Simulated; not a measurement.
Computed results, one entry a study.

```cif
data_tite2
_symmetry_space_group_name_H-M 'P 1'
_symmetry_Int_Tables_number 1
_cell_length_a 3.6789
_cell_length_b 3.6789
_cell_length_c 21.5240
_cell_angle_alpha 90.000
_cell_angle_beta 90.000
_cell_angle_gamma 120.000
_cell_volume 252.28
loop_
_atom_site_label
_atom_site_type_symbol
_atom_site_fract_x
_atom_site_fract_y
_atom_site_fract_z
_atom_site_occupancy
Te1 Te 0.66667 0.33333 0.41814 1
Ti2 Ti 0.00000 0.00000 0.50000 1
Te3 Te 0.33333 0.66667 0.58186 1
_calc_subject '1T-TiTe2 monolayer in a perpendicular field'
_calc_method 'plane-wave DFT, PBE-D3(BJ), built-in PAW (and 9 further levels or steps)'
_calc_program 'unnamed code'
_calc_settings_of_one_run 'cutoff 420 eV, 12×12×1 k-mesh, smearing width 0.05 eV, 1 layers, stack 1T-TiTe2 monolayer'
_calc_cost '17 runs, 4.9 min in all on 4 threads of Arm Neoverse N1, shared host (the runs of this entry)'
_calc_notes 'The program’s warnings: xc potential rough in thin density. There is no gap over 0.03 eV, with or without the field. The main runs have no spin polarisation; a magnetic state could lie lower and would change these results. Spin-orbit coupling is left out, which matters for the bands of elements this heavy.'
_calc_gap_without_field 'none'
_calc_work_function_upper_face '4.77 eV'
_calc_equivalent_conductor_thickness_atoms_held '6.20 Å'
_calc_equivalent_conductor_thickness_lda '6.19 Å'
_calc_equivalent_conductor_thickness_pbe '6.20 Å'
_calc_equivalent_conductor_thickness_r2scan '6.12 Å'
_calc_equivalent_conductor_thickness_hse06 '6.11 Å'
```

[Logs are printed without paths, hosts, clocks, repeated set-up lines and the standing remarks that a program may print on its own settings, such as how far it seeks lower states.]

[Hosts, paths, dates, database ids (printed as entryN), source tags and the programs' standing remarks are cut or masked in the printed files.]

[Maps of the electrostatic potential energy from the program leave out the sawtooth potential of an applied field or a dipole correction, so their vacuum need not be flat; planar profiles and work functions include it.]
